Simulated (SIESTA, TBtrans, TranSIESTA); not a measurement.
**2 Zr atoms in an Os chain: electron transport**

How does 2 Zr atoms in an Os chain carry current as the voltage rises? The current runs along the third cell vector; the first and last atoms are layers of the leads.

Calculated with SIESTA 5.4.2, TranSIESTA 5.4.2 and TBtrans 5.4.2; PBE, numerical atomic orbitals (DZP), PseudoDojo norm-conserving files converted to PSML; Green functions with half-infinite leads, in the first sound run; inputs show where later runs differ.

## Step 1: Starting point

The cell holds 14 atoms: 12 Os and 2 Zr. Its edges and angles: a = 9.000 Å, b = 9.000 Å, c = 32.403 Å, α = 90.0°, β = 90.0°, γ = 90.0°. Regions: left electrode layer, 4 atoms (4 Os); scattering region, 6 atoms (4 Os and 2 Zr); right electrode layer, 4 atoms (4 Os). Vacuum lies along a and b. The structure's axis is c.

Structure file:

```cif
data_structure
_symmetry_space_group_name_H-M 'P 1'
_symmetry_Int_Tables_number 1
_cell_length_a 9.0000
_cell_length_b 9.0000
_cell_length_c 32.4034
_cell_angle_alpha 90.000
_cell_angle_beta 90.000
_cell_angle_gamma 90.000
_cell_volume 2624.68
loop_
_atom_site_label
_atom_site_type_symbol
_atom_site_fract_x
_atom_site_fract_y
_atom_site_fract_z
_atom_site_occupancy
Os1 Os 0.50000 0.50000 0.03518 1
Os2 Os 0.50000 0.50000 0.10554 1
Os3 Os 0.50000 0.50000 0.17591 1
Os4 Os 0.50000 0.50000 0.24627 1
Os5 Os 0.50000 0.50000 0.31663 1
Os6 Os 0.50000 0.50000 0.38700 1
Zr7 Zr 0.50000 0.50000 0.45988 1
Zr8 Zr 0.50000 0.50000 0.54012 1
Os9 Os 0.50000 0.50000 0.61300 1
Os10 Os 0.50000 0.50000 0.68337 1
Os11 Os 0.50000 0.50000 0.75373 1
Os12 Os 0.50000 0.50000 0.82409 1
Os13 Os 0.50000 0.50000 0.89446 1
Os14 Os 0.50000 0.50000 0.96482 1
```

## Step 2: One principal layer of the lead

The half-infinite leads enter through self-energies, which come from the Hamiltonian of one bulk principal layer. This run also gives the lead's Fermi level, to which the junction is matched.

ELEC.fdf

```
SystemLabel ELEC
NumberOfAtoms 4
NumberOfSpecies 2
%block ChemicalSpeciesLabel
  1 76 Os
  2 40 Zr
%endblock ChemicalSpeciesLabel
LatticeConstant 1.0 Ang
%block LatticeVectors
  9.000000 0.000000 0.000000
  0.000000 9.000000 0.000000
  0.000000 0.000000 9.120000
%endblock LatticeVectors
AtomicCoordinatesFormat Ang
%block AtomicCoordinatesAndAtomicSpecies
  4.500000 4.500000 1.140000 1
  4.500000 4.500000 3.420000 1
  4.500000 4.500000 5.700000 1
  4.500000 4.500000 7.980000 1
%endblock AtomicCoordinatesAndAtomicSpecies
XC.Functional GGA
XC.Authors PBE
PAO.BasisSize DZP
PAO.EnergyShift 0.01 Ry
PAO.SplitNorm 0.15
Mesh.Cutoff 300 Ry
ElectronicTemperature 300 K
Spin non-polarized
MaxSCFIterations 200
SCF.MustConverge true
SCF.DM.Tolerance 0.0001
SCF.H.Tolerance 0.001 eV
SCF.Mixer.Method Pulay
SCF.Mixer.Weight 0.1
SCF.Mixer.History 10
WriteMullikenPop 1
%block kgrid.MonkhorstPack
  1 0 0 0.0
  0 1 0 0.0
  0 0 34 0.0
%endblock kgrid.MonkhorstPack
Diag.ParallelOverK true
TS.HS.Save true
TS.DE.Save true
```

Launch:

```sh
$ OMP_NUM_THREADS=1 mpirun -n 2 siesta ELEC.fdf > main.lead.out
```

What it wrote:

```text
[set-up: chosen lines alone; mixer, timer, moment and ruler lines and repeats of a warning are left out throughout]
                           *  WELCOME TO SIESTA  *
reinit: Reading from file ELEC.fdf
reinit: System Label: ELEC
Semicore shell(s) with  8 electrons included in the valence for Os
Semicore shell(s) with  8 electrons included in the valence for Zr
%block PAO.Basis                 # Define Basis set
# WARNING: This information might be incomplete!
Os                    5                    # Species label, number of l-shells
 n=5   0   1                         # n, l, Nzeta
   2.625
   1.000
 n=6   0   2                         # n, l, Nzeta
   6.445      4.724
   1.000      1.000
 n=5   1   1                         # n, l, Nzeta
   3.094
   1.000
 n=6   1   1                         # n, l, Nzeta
   6.445
   1.000
 n=5   2   2                         # n, l, Nzeta
   5.057      3.452
   1.000      1.000
Zr                    5                    # Species label, number of l-shells
 n=4   0   1                         # n, l, Nzeta
   3.170
   1.000
 n=5   0   2                         # n, l, Nzeta
   7.890      5.955
   1.000      1.000
 n=4   1   1                         # n, l, Nzeta
   3.633
   1.000
 n=5   1   1                         # n, l, Nzeta
   7.890
   1.000
 n=4   2   2                         # n, l, Nzeta
   6.204      4.343
   1.000      1.000
%endblock PAO.Basis
siesta: System type = chain
initatomlists: Number of atoms, orbitals, and projectors:      4    76   128
redata: Spin configuration                          = none
redata: Mesh Cutoff                                 =   300.0000 Ry
redata: Max. number of SCF Iter                     =      200
Total number of electrons:    64.000000
siesta: k-grid: Number of k-points = 18
Attempting to read DM from file... Failed...
InitMesh: MESH = 96 x 96 x 96 = 884736
InitMesh: Mesh cutoff (required, used) =   300.000   306.235 Ry
[...]
iscf     Eharris(eV)        E_KS(eV)     FreeEng(eV)     dDmax    Ef(eV) dHmax(eV)
   scf:    1   -10966.601297   -10981.471711   -10981.492714  0.848237 -2.391287  8.787358
   scf:    2   -10985.124732   -10983.379779   -10983.400747  0.152729 -2.848530  6.635862
   scf:    3   -10986.956484   -10985.843724   -10985.864916  0.409640 -4.259028  0.325378
   scf:    4   -10985.848103   -10985.848285   -10985.869934  0.015498 -4.318267  0.195602
   scf:    5   -10985.851679   -10985.851313   -10985.874363  0.033090 -4.199264  0.063079
   scf:    6   -10985.850925   -10985.851158   -10985.874086  0.003527 -4.187109  0.101585
   scf:    7   -10985.853691   -10985.852653   -10985.874854  0.007551 -4.217984  0.018172
   scf:    8   -10985.852548   -10985.852601   -10985.874872  0.000279 -4.217786  0.015928
   scf:    9   -10985.852238   -10985.852425   -10985.874887  0.000703 -4.218008  0.008508
   scf:   10   -10985.852511   -10985.852470   -10985.874893  0.000674 -4.220973  0.000301
   scf:   11   -10985.852473   -10985.852471   -10985.874893  0.000011 -4.220996  0.000289
SCF Convergence by DM+H criterion
max |DM_out - DM_in|         :     0.0000108416
max |H_out - H_in|      (eV) :     0.0002888864
SCF cycle converged after 11 iterations
[...]
siesta: E_KS(eV) =           -10985.8525
[...]
Max    0.000000    constrained
[...]
siesta: Final energy (eV):
siesta:  Band Struct. =   -2105.580864
siesta:       Kinetic =    3068.391018
siesta:       Hartree =    7968.968959
siesta:         Edftu =       0.000000
siesta:       Eso     =       0.000000
siesta:    Ext. field =       0.000000
siesta:         Exch. =   -2098.014127
siesta:         Corr. =    -137.199423
siesta:     Bulk bias =       0.000000
siesta:   Exch.-corr. =   -2235.213550
siesta:  Ion-electron =  -19583.202083
siesta:       Ion-ion =    -204.796815
siesta:       Ekinion =       0.000000
siesta: D3 dispersion =       0.000000
siesta:         Total =  -10985.852471
siesta:         Fermi =      -4.220996
[...]
WARNING: BASIS_ENTHALPY and BASIS_HARRIS_ENTHALPY files are deprecated. They will be removed in future releases.
[...]
Mulliken Atomic Populations:
Atom #   charge [q] valence [e]  Species
     1    -0.000000   16.000000  Os
     2     0.000000   16.000000  Os
     3    -0.000000   16.000000  Os
     4     0.000000   16.000000  Os
--------------------
 Total    -0.000000
[...]
Job completed
Job completed
```

It took 6.4 s on 2 MPI ranks of Arm Neoverse V2, shared host; peak memory 0.45 GiB.

This step gave:

```
free energy                                    : -10985.8749 eV
Fermi energy                                   : -4.221 eV
orbitals                                       : 76
largest coupling past the next principal layer : 0 eV
```

SIESTA lists orbital radii in bohr. The longest on the lead's atoms, 6.45 bohr, is 3.41 Å, so two such orbitals overlap up to 6.82 Å; the nearest atoms of layers two apart are 11.40 Å apart. The projectors of the pseudopotentials let the Hamiltonian reach a little farther than the overlap.

The open system couples each principal layer to its neighbours alone. The stored Hamiltonian has no element past the next layer.

(Part 1 of 4 ends here.)

[Logs are printed without paths, hosts, clocks, repeated set-up lines and the standing remarks that a program may print on its own settings, such as how far it seeks lower states.]

[Hosts, paths, dates, database ids (printed as entryN), source tags and the programs' standing remarks are cut or masked in the printed files.]

[The hand estimate by Mott's formula is printed only where it lies within 25 % of the full integral.]
